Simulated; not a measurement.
# PN (built on the sites of a database entry of SbAs): phonons and vibrational spectra

Wanted: phonon frequencies of PN (built on the sites of a database entry of SbAs) and what follows from them.

Program: an electronic-structure code. Level of theory: DFT PBEsol, scalar-relativistic, plane waves, PAW. Results are calculated unless marked as measured.

Report form: the programs' logs are mostly left out.

The structure was built from a prototype and need not be the compound's stable phase.

**1. The structure**

The structure is trigonal, space group R-3m (No. 166). The conventional cell has a = 3.070 Å, b = 3.070 Å, c = 8.266 Å, α = 90.00°, β = 90.00°, γ = 120.00°. P has 6 N at 2.25 Å nearest. N has 6 P at 2.25 Å nearest. Farther neighbours and most contacts between anions are not listed.

**2. Coarse relaxation**

A rough relaxation comes first, because large forces or stress need no tight tolerances yet.

Contents of input.yaml:

```yaml
crystal:
  lattice:
    - [1.5352, 0.88635, 2.75527]
    - [-1.5352, 0.88635, 2.75527]
    - [0.0, -1.7727, 2.75527]
  atoms:
    - { symbol: P, position: [0.5, 0.5, 0.5] }
    - { symbol: "N", position: [0.0, 0.0, 0.0] }
kpoints:
  mp_grid: { grid: [9, 9, 9] }
hamiltonian:
  xc: pbesol
scf:
  occupations: { method: gaussian, width: 0.1 }
output:
  forces: true
  stress: true
  eigenvalues: true
relax:
  adjacent_minimum: "off"
  f_tol: 0.05
  max_steps: 80
  cell: { stress_tol: 0.5 }
```

Run with:

```console
$ dft run input.yaml --threads 8 --pin off --max-ram 14336MiB --backend cpu --events-out ev --progress --plain --runs-dir out
```

Run time: 1.4 s. Hardware: 8 threads of Arm Neoverse V2, shared host; peak memory 0.29 GiB.

The steps of the relaxation:

```
step  energy less that of the first step (eV)  largest force component (eV/Å)  pressure (GPa)  volume (Å³)
   1                                   0.0000                          0.0000          -19.61        22.49
   2                                  -0.1834                          0.0000           -8.57        20.92
   3                                  -0.2306                          0.0000            1.74        19.83
   4                                  -0.2311                          0.0000           -0.07        20.00
  5*                                  -0.2280                          0.0000           -0.37        20.00
```

Relaxation steps marked * repeat the geometry before them on a plane-wave basis chosen anew for their cell, so energy and pressure can jump there.

Forces are held to the 12 operations that the run works with; a distortion that breaks them can't arise in this run.

```
     cell as run  before  after   change
           a (Å)   3.276  3.046   -7.0 %
           b (Å)   3.276  3.046   -7.0 %
           c (Å)   3.276  3.046   -7.0 %
           α (°)   55.88  60.03   +7.4 %
           β (°)   55.88  60.03   +7.4 %
           γ (°)   55.88  60.03   +7.4 %
volume (Å³/atom)   11.25  10.00  -11.1 %
```

Final coordinates:

```xyz
2
Lattice="1.5239 0.8798 2.4867 -1.5239 0.8798 2.4867 0.0000 -1.7596 2.4867" Properties=species:S:1:pos:R:3 pbc="T T T"
P     0.0000    0.0000    3.7300
N     0.0000    0.0000    0.0000
```

Numbers from this step:

* pressure: -0.3689 GPa
* volume per atom: 10.00 Å³
* gap on the k-mesh: 0.3956 eV
* direct gap on mesh: 0.4043 eV

In this step the volume went from 11.25 to 10.00 Å³/atom.

**3. Bringing the structure to rest**

Harmonic phonons are second derivatives at a point where the forces vanish, and they are wanted at zero stress, so atoms and cell are relaxed first.

Contents of input.yaml:

```yaml
crystal:
  lattice:
    - [1.5239001245, 0.8798241471, 2.4866763527]
    - [-1.5239001245, 0.8798241471, 2.4866763527]
    - [0.0, -1.7596482942, 2.4866763527]
  atoms:
    - { symbol: P, position: [0.5, 0.5, 0.5] }
    - { symbol: "N", position: [0.0, 0.0, 0.0] }
kpoints:
  mp_grid: { grid: [12, 12, 12] }
hamiltonian:
  xc: pbesol
scf:
  occupations: { method: gaussian, width: 0.02 }
output:
  forces: true
  stress: true
  eigenvalues: true
  write_density: true
  write_potential: true
  elf: true
  volumetric_format: npy
relax:
  adjacent_minimum: "off"
  f_tol: 0.005
  max_steps: 80
  cell: { stress_tol: 0.05 }
```

Elapsed: 1.8 s, on 8 threads; peak memory 0.33 GiB; 11 s of CPU time.

Little changed from the start: no atom moved by 0.005 Å and no cell edge by 0.1 %.

This step gave:

```yaml
pressure: -0.004711 GPa
gap_on_the_k_mesh: 0.1887 eV
volume_per_atom: 9.992 Å³
direct_gap_on_mesh: 0.4740 eV
```

Valence density in the ac plane of the conventional cell at fractional y = 0.333, with atoms of P and N within 0.2 Å of it. It is the smooth field of the valence electrons, not physical close to the nuclei.

Ten steps, logarithmic in the rise over the least value, from '_' (0.1 e/Å³) to '@' (3.5 e/Å³), each cell a mean:
```
==++++++++==================
============++++******++++++
==------==++****++==++++**++
==------==++**++--__..++**++
==------==++**++==----++**++
==========++++****++++****++
====++++======++++++++++++==
==++++++++====------------==
==++++++++==--::......::::--
==++++++++==--..______..::--
==++++++++==--::..____..::--
++++++++++==----::::::::--==
==++++++++==================
============++**######**++++
==------==++**%%@@@@@@%%##++
==------==++##%%@@@@@@@@%%**
==------==++**%%@@@@@@@@##**
==========++**##%%%%%%##**++
====++++======++++++++++++==
==++++++++====------------==
==++++++++==--::......::--==
==++++++++==--..______..::--
==++++++++==--::..____..::--
==++++++++==----::::::::--==
```
Columns run along a (3.0 Å), rows up along c (7.5 Å), edges of the conventional cell, whose origin can differ from the input's. Atoms in or near the plane, at fractional coordinates: P at (0.67, 0.83), N at (0.67, 0.33).

ELF in the ac plane of the conventional cell at fractional y = 0.333, with atoms of P and N within 0.2 Å of it. It is the smooth field of the valence electrons, not physical close to the nuclei.

Ten even steps from '_' (0.03) to '@' (0.77), each cell a mean:
```
++******++====++******++====
==========++##%%%%##%%%%%%**
++--::::==##@@%%==::--**@@%%
++::....==##@@++______--%%@@
++::..::==##@@**::__..==%%%%
==------==**%%@@##++**%%@@##
==++**++++==++**##%%####**++
++**####++==----------------
++**####++--::..______....--
++**####++==::__________..--
++##%%%%**==::..________..--
**%%%%%%##++--..........::==
**##%%##**++====++++++======
++++++++++++**%%@@@@@@%%##++
==--------**%%@@%%##%%@@@@##
==::....--**@@@@**::==%%@@%%
==::::::--**@@@@##++**@@@@%%
==========++##@@@@@@@@@@%%**
++**####**++++**######**++==
**##%%%%##++--::::--::::--==
**##%%%%##++--..______..::--
++######**==::__________..--
++**####++--::__________..::
++**####**==::....::::..::--
```
Columns run along a (3.0 Å), rows up along c (7.5 Å), edges of the conventional cell, whose origin can differ from the input's. Atoms in or near the plane, at fractional coordinates: P at (0.67, 0.83), N at (0.67, 0.33).

Electrostatic potential energy in the ac plane of the conventional cell at fractional y = 0.333, with atoms of P and N within 0.2 Å of it. With pseudopotentials it is smooth inside the atoms' cores, unlike the true potential.

Ten even steps from '_' (-55 eV) to '@' (14 eV), each cell a mean:
```
@@@@@@@@@@@@@@@@%%%%%%@@@@@@
@@@@@@@@@@@@%%##++==++**##%%
@@@@@@@@@@%%**--..____::++##
%%@@@@@@@@%%++..________--**
@@@@@@@@@@%%++..______..==##
@@@@@@@@@@@@##++--::::==**%%
@@@@@@@@@@@@@@%%######%%%%@@
@@@@@@@@@@@@@@@@@@@@@@@@@@@@
@@@@@@@@@@@@@@@@@@@@@@@@@@@@
@@@@@@@@@@@@@@@@@@@@@@@@@@@@
@@%%%%%%%%@@@@@@@@@@@@@@@@@@
%%%%##%%%%@@@@@@@@@@@@@@@@@@
%%%%%%%%%%@@@@@@@@@@@@@@@@@@
@@@@%%%%@@@@@@@@%%####%%@@@@
@@@@@@@@@@@@@@**--::::++##@@
@@@@@@@@@@@@%%--______::**@@
@@@@@@@@@@@@%%==..__..--##@@
@@@@@@@@@@@@@@%%**++++##%%@@
@@%%%%%%%%@@@@@@@@@@@@@@@@@@
%%%%##%%%%@@@@@@@@@@@@@@@@@@
%%%%%%%%%%@@@@@@@@@@@@@@@@@@
@@@@%%%%@@@@@@@@@@@@@@@@@@@@
@@@@@@@@@@@@@@@@@@@@@@@@@@@@
@@@@@@@@@@@@@@@@@@@@@@@@@@@@
```
Columns run along a (3.0 Å; values clipped at the 3rd and 97th percentile), rows up along c (7.5 Å), edges of the conventional cell, whose origin can differ from the input's. Atoms in or near the plane, at fractional coordinates: P at (0.67, 0.83), N at (0.67, 0.33).

In this step the volume went from 10.00 to 9.99 Å³/atom.

**4. Relaxing to small forces for the phonons**

Phonons need a cell at rest on their own settings, so the relaxation is repeated with tight tolerances on forces and stress on the k mesh and occupations of the first response run.

input.yaml, the sections that differ from step 3:

```yaml
crystal:
  lattice:
    - [1.5230062315, 0.8793080578, 2.487002787]
    - [-1.5230062315, 0.8793080578, 2.487002787]
    - [0.0, -1.7586161155, 2.487002787]
  atoms:
    - { symbol: P, position: [0.5, 0.5, 0.5] }
    - { symbol: "N", position: [0.0, 0.0, 0.0] }
output:
  forces: true
  stress: true
  eigenvalues: true
relax:
  adjacent_minimum: "off"
  f_tol: 0.001
  max_steps: 60
  cell: { stress_tol: 0.01 }
# kpoints, hamiltonian, scf: as in step 3
```

Wall time 0.99 s (8 threads); peak memory 0.33 GiB.

Little changed from the start: no atom moved by 0.005 Å and no cell edge by 0.1 %.

The forces vanish by symmetry and the pressure is -0.005 GPa, within the tolerances set. The cell now holds 9.99 Å³/atom. Within 0.01 Å the structure now has space group Fm-3m, not the R-3m of the start.

**5. Linear response at the zone centre**

The zone centre comes first: it holds the modes that light can see, as far as symmetry allows. No field response is asked.

input.yaml: that of step 4 with these lines changed.

```diff
@@ -15,9 +15,4 @@
 output:
-  forces: true
-  stress: true
   eigenvalues: true
-relax:
-  adjacent_minimum: "off"
-  f_tol: 0.001
-  max_steps: 60
-  cell: { stress_tol: 0.01 }
+phonons:
+  method: dfpt
```

Elapsed: 4.7 s, on 8 threads; peak memory 0.52 GiB; 28 s of CPU time.

This step gave:

* sum-rule residual before enforcement: 1.39e-4 eV/Å²
* point group: -3m
* highest optical mode at the zone centre (no LO-TO term): -544.9 cm⁻¹
* lowest optical zone-centre mode: -544.9 cm⁻¹

Without the LO-TO term. Patterns of degenerate modes are one choice out of their space. The modes at Γ (shares of kinetic energy by element, %) (negative means imaginary):

```
mode  frequency (cm⁻¹)  symmetry  P %  N %
   1            -544.9       T1u   31   69
   2            -544.9       T1u   31   69
   3            -544.9       T1u   31   69
   4               0.0  acoustic   69   31
   5               0.0  acoustic   69   31
   6               0.0  acoustic   69   31
```

Displacements in mode 3 (-544.9 cm⁻¹), the largest set to 1:
```
P1   0.00  0.00 -0.45
N2   0.00  0.00  1.00
```

Before it was imposed, the acoustic sum rule was missed by 1.4e-4 eV/Å². Small misses are needed for a sound result but don't prove that mesh and cutoff are converged. The lowest optical mode is imaginary, 544.9i cm⁻¹, so the energy falls along it.

**6. The dispersion**

Stability and thermal properties need the whole zone. Linear response on a 4×4×4 q mesh gives force constants as far as a supercell of that size would.

input.yaml: that of step 5 with these lines changed.

```diff
@@ -18 +18,8 @@
   method: dfpt
+  qmesh: [4, 4, 4]
+  temperatures: { t_max: 1000, t_step: 50 }
+  qpath:
+    path:
+      - [[0.0, 0.0, 0.0], [0.4999925, 0.5, -7.5e-06], [0.62499625, 0.37500188, -5.63e-06]]
+      - [[0.37500563, 5.63e-06, -0.375], [0.0, 0.0, 0.0], [0.50000375, 3.75e-06, 0.0], [0.5, 0.25000375, -0.25000375], [0.4999925, 0.5, -7.5e-06]]
+    npoints: 10
```

Elapsed: 97 s, on 8 threads; peak memory 1 GiB.

This step gave:

```
sum-rule residual before enforcement                    : 1.57e-4 eV/Å²
lowest frequency on the path                            : -544.9 cm⁻¹
highest frequency on the path or at a solved wavevector : 512.5 cm⁻¹
lowest mode on the q mesh (acoustic modes at Γ apart)   : -544.9 cm⁻¹
```

Frequencies (cm⁻¹) solved at each irreducible wavevector; negative means imaginary. Frequencies by wavevector, by row:

```
q in reciprocal lattice units  star  mode 1  mode 2  mode 3  mode 4  mode 5  mode 6
                        0 0 0     1  -544.9  -544.9  -544.9       0       0       0
                     0 0 0.25     6  -172.8  -172.8   173.7   173.7   202.4   409.4
                     0 0 -0.5     3   116.3   116.3   300.8   300.8   319.4     490
                  0 0.25 0.25     6  -456.9  -456.9    35.3   178.7   178.7     393
                  0 0.25 -0.5    12  -322.8  -294.2  -155.5   251.9   291.9   410.4
                 0 0.25 -0.25     6  -452.7   -54.3   256.6   268.1   273.5   430.2
                  0 -0.5 -0.5     3  -469.3  -469.3    -456   268.4   268.4   387.3
               0.25 0.25 0.25     2  -172.8  -172.8   173.7   173.7   202.5   409.5
               0.25 0.25 -0.5     6  -452.7   -54.3   256.6   268.1   273.5   430.2
              0.25 0.25 -0.25     6  -322.8  -294.2  -155.4   251.9   291.9   410.4
               0.25 -0.5 -0.5     6  -322.8  -294.2  -155.4   251.9   291.9   410.4
              0.25 -0.5 -0.25     6  -460.2  -460.1   225.7   284.3   330.1   330.1
               -0.5 -0.5 -0.5     1   116.3   116.3   300.8   300.8   319.5     490
```

Interpolated from a 4×4×4 q mesh, without the LO-TO term. Phonon branches along the path, in cm⁻¹:

```
    point  branch 1  branch 2  branch 3  branch 4  branch 5  branch 6
        Γ      -545      -545      -545         0         0         0
  halfway      -457      -457        35       179       179       393
        X      -469      -469      -456       268       268       387
  halfway      -462      -421      -384       265       281       385
        U      -479      -298      -133       252       322       366
jump to K      -479      -298      -133       252       322       366
  halfway      -394       -80       204       234       245       441
        Γ      -545      -545      -545         0         0         0
  halfway      -173      -173       174       174       202       410
        L       116       116       301       301       319       490
  halfway      -299      -295       232       278       284       430
        W      -460      -460       226       284       330       330
  halfway      -466      -443      -254       260       295       377
        X      -469      -469      -456       268       268       387
```

Tetrahedra on a 28×28×28 mesh, mean over bins of 10 cm-1. Interpolated from a 4×4×4 q mesh. Phonon density of states against wavenumber; read off at these points:

```
wavenumber (cm⁻¹)  phonon density of states (1/cm⁻¹/cell)
           -525.0                                  1.8e-4
           -500.0                                  3.2e-4
           -475.0                                  0.0046
           -450.0                                  0.0115
           -445.0                                  0.0119
           -425.0                                 0.00904
           -400.0                                 0.00761
           -375.0                                  0.0062
           -350.0                                 0.00531
           -325.0                                 0.00479
           -300.0                                 0.00439
           -275.0                                 0.00409
           -250.0                                 0.00384
           -225.0                                 0.00365
           -200.0                                 0.00344
           -175.0                                 0.00328
           -150.0                                 0.00311
           -125.0                                 0.00297
           -100.0                                 0.00279
            -75.0                                 0.00257
            -50.0                                 0.00193
            -25.0                                  0.0014
              0.0                                 0.00129
             25.0                                 0.00139
             50.0                                 0.00197
             75.0                                 0.00312
            100.0                                 0.00397
            125.0                                 0.00315
            150.0                                 0.00432
            175.0                                 0.00634
            200.0                                 0.00881
            225.0                                  0.0139
            235.0                                  0.0169
            250.0                                  0.0211
            265.0                                  0.0318
            275.0                                  0.0190
            285.0                                  0.0234
            300.0                                  0.0158
            325.0                                 0.00399
            350.0                                 0.00213
            375.0                                 0.00963
            385.0                                  0.0122
            400.0                                 0.00748
            425.0                                  0.0071
            450.0                                 0.00584
            475.0                                 0.00379
            500.0                                 0.00169
```

Phonopy on the run's constants, 21x21x21 mesh, Gaussian sigma 7.8 cm-1. Interpolated from a 4×4×4 q mesh. The partial phonon density of states by wavenumber; read off at these points; values in 1/cm⁻¹/cell:

```
wavenumber (cm⁻¹)        N        P
           -550.0   1.7e-5   7.1e-6
           -525.0   1.4e-4   6.0e-5
           -500.0   3.6e-4   1.8e-4
           -475.0  0.00369  0.00169
           -450.0  0.00776  0.00367
           -425.0  0.00618  0.00295
           -400.0  0.00433  0.00215
           -375.0  0.00459  0.00231
           -350.0  0.00325  0.00180
           -325.0  0.00316  0.00167
           -300.0  0.00218  0.00145
           -275.0  0.00301  0.00189
           -250.0  0.00227  0.00146
           -225.0  0.00184  0.00158
           -200.0  0.00153  0.00152
           -175.0  0.00220  0.00206
           -150.0  0.00137  0.00163
           -125.0  0.00115  0.00199
           -100.0  0.00102  0.00201
            -75.0   4.7e-4  0.00170
            -50.0   4.8e-4  0.00158
            -25.0   2.9e-4   7.3e-4
              0.0   1.0e-4   2.1e-4
             25.0   4.1e-4   7.4e-4
             50.0   7.0e-4  0.00130
             75.0  0.00153  0.00211
            100.0  0.00198  0.00239
            125.0  0.00208  0.00135
            150.0  0.00238  0.00167
            175.0  0.00388  0.00264
            200.0  0.00478  0.00381
            225.0  0.00789  0.00596
            250.0   0.0122  0.00980
            260.4   0.0155   0.0124
            275.0   0.0131  0.00999
            300.0  0.00880  0.00723
            325.0  0.00174  0.00294
            350.0   5.6e-4  0.00187
            375.0  0.00206  0.00697
            384.8  0.00224  0.00832
            400.0  0.00122  0.00636
            425.0  0.00105  0.00594
            450.0   9.0e-4  0.00490
            475.0   5.2e-4  0.00336
            500.0   2.9e-4  0.00143
            525.0   2.4e-5   9.1e-5
```

Second derivatives of the energy by pair, one row for each kind of neighbour of each atom listed. Each entry sums the pair over the periodic images of the supercell that the q mesh stands for, and in a polar crystal it holds the long-range dipole part too. Force constants by pair, by row:

```
atom  neighbour  distance (Å)  third of the trace (eV/Å²)  along the pair's line (eV/Å²)
  P1     itself             0                       4.757                              –
  P1          N         2.154                      0.5489                          3.935
  P1          P         3.046                     -0.3596                         -3.155
  P1          P         3.046                     -0.3597                         -3.155
  P1          N         3.731                     -0.0013                         0.0873
  P1          P         4.308                      -1.155                         -3.153
  P1          N         4.816                      0.1198                         0.4282
  P1          P         5.276                     -0.0453                        -0.1247
  P1          P         6.092                     -0.1675                        -0.3514
  N2     itself             0                     -0.8051                              –
  N2          P         2.154                      0.5489                          3.935
  N2          N         3.046                       0.067                         -0.127
  N2          N         3.046                      0.0671                        -0.1266
  N2          P         3.731                     -0.0013                         0.0873
  N2          N         4.308                     -0.9418                         -2.558
  N2          P         4.816                      0.1198                         0.4282
  N2          N         5.276                     -0.0568                        -0.1007
  N2          N         6.092                      0.0843                         0.1865
```

Symmetry leaves 13 wavevectors to solve. The lowest mode among them, the acoustic zeros apart, lies at Γ and is imaginary, 544.9i cm⁻¹, so the energy falls along it.

(Part 1 of 2 ends here.)

[Logs are printed without paths, hosts, clocks, repeated set-up lines and the standing remarks that a program may print on its own settings, such as how far it seeks lower states.]

[Hosts, paths, dates, database ids (printed as entryN), source tags and the programs' standing remarks are cut or masked in the printed files.]
